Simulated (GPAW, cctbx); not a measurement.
## TaN under hydrostatic strain (PBE): the mean inner potential

Strain changes the phase that electron holography measures. Question: does V₀ of TaN scale with the atom density n, as it must for free atoms?

TaN (Fm-3m, 8 atoms in the cube) is run at 7 fixed lattice constants; settings at the smallest: PBE, 600 eV, 12×12×12 k-points, Fermi–Dirac width 0.1 eV. All densities: GPAW, PBE, all-electron density rebuilt from PAW, static atoms, no spin–orbit coupling; “free” means superposed spherical PBE atoms. V₀ of the crystal comes from an unrelaxed slab of 16 atoms, normal [001] (PBE, 500 eV, 4×4×1 k-points, Fermi–Dirac width 0.1 eV).

| a (Å) | n (atoms per 100 Å³) | V₀ free (V) | V₀ crystal (V) |
| --- | --- | --- | --- |
| 4.2432 | 10.472 | 37.39 | 33.90 |
| 4.3095 | 9.996 | 35.69 | 32.49 |
| 4.4200 | 9.265 | 33.08 | 30.28 |
| 4.4775 | 8.912 | 31.82 | 29.22 |
| 4.5349 | 8.578 | 30.63 | 28.20 |
| 4.5968 | 8.236 | 29.41 | 27.16 |

**Problem.** Fit V₀ of the crystal against n and predict it at a = 4.3670 Å.

Take x = n − 9.3. Least squares by hand for V₀ = A + B·x, n = 6: Σx = -0.3410, Σy = 181.250, Σx² = 3.66315, Σxy = 0.688. B = (nΣxy − ΣxΣy)/(nΣx² − (Σx)²) = 3.016, A = (Σy − BΣx)/n = 30.380. Residuals: -0.01, +0.01, +0.01, +0.01, 0.00, -0.01 V.

At x = 0.306 the line gives 31.30 V.

The withheld run gives 31.32 V: the line misses by -0.02 V, on a range of 6.74 V across the series. Its full row: a (Å) 4.3670, n (atoms per 100 Å³) 9.606, V₀ free (V) 34.30, V₀ crystal (V) 31.32.

Free atoms give V₀ ∝ n exactly (3.571 V per unit of n). The crystal follows n^0.92, close to proportion. Bonding and surfaces lower V₀ by 8 % at the largest cell and 9 % at the smallest. The slab's surface dipoles are part of these values.

Wall times in the study that this comes from, which may hold more runs than are used here (TaN), on shared hosts:

| program | run | level | atoms | k-mesh | cutoff | hardware | runs | wall time |
| --- | --- | --- | --- | --- | --- | --- | --- | --- |
| GPAW | SCF and density | PBE | 2 | 12×12×12 | 600 eV | 4 MPI ranks of Arm Neoverse V2 | 4 | 8.4 to 9.1 s each |
| cctbx | structure factors | – | – | – | – | 1 thread of Arm Neoverse V2 | 7 | 0.24 to 0.32 s each |
| GPAW | slab of the crystal | PBE | – | 4×4×1 | 500 eV | 4 MPI ranks of Arm Neoverse V2 | 7 | 68 to 91 s each |
| GPAW | SCF and density | PBE | 2 | 11×11×11 | 600 eV | 4 MPI ranks of Arm Neoverse V2 | 3 | 7.3 to 7.6 s each |

Each time is that of one step. Some steps read the files of earlier runs, which need not all be listed here.
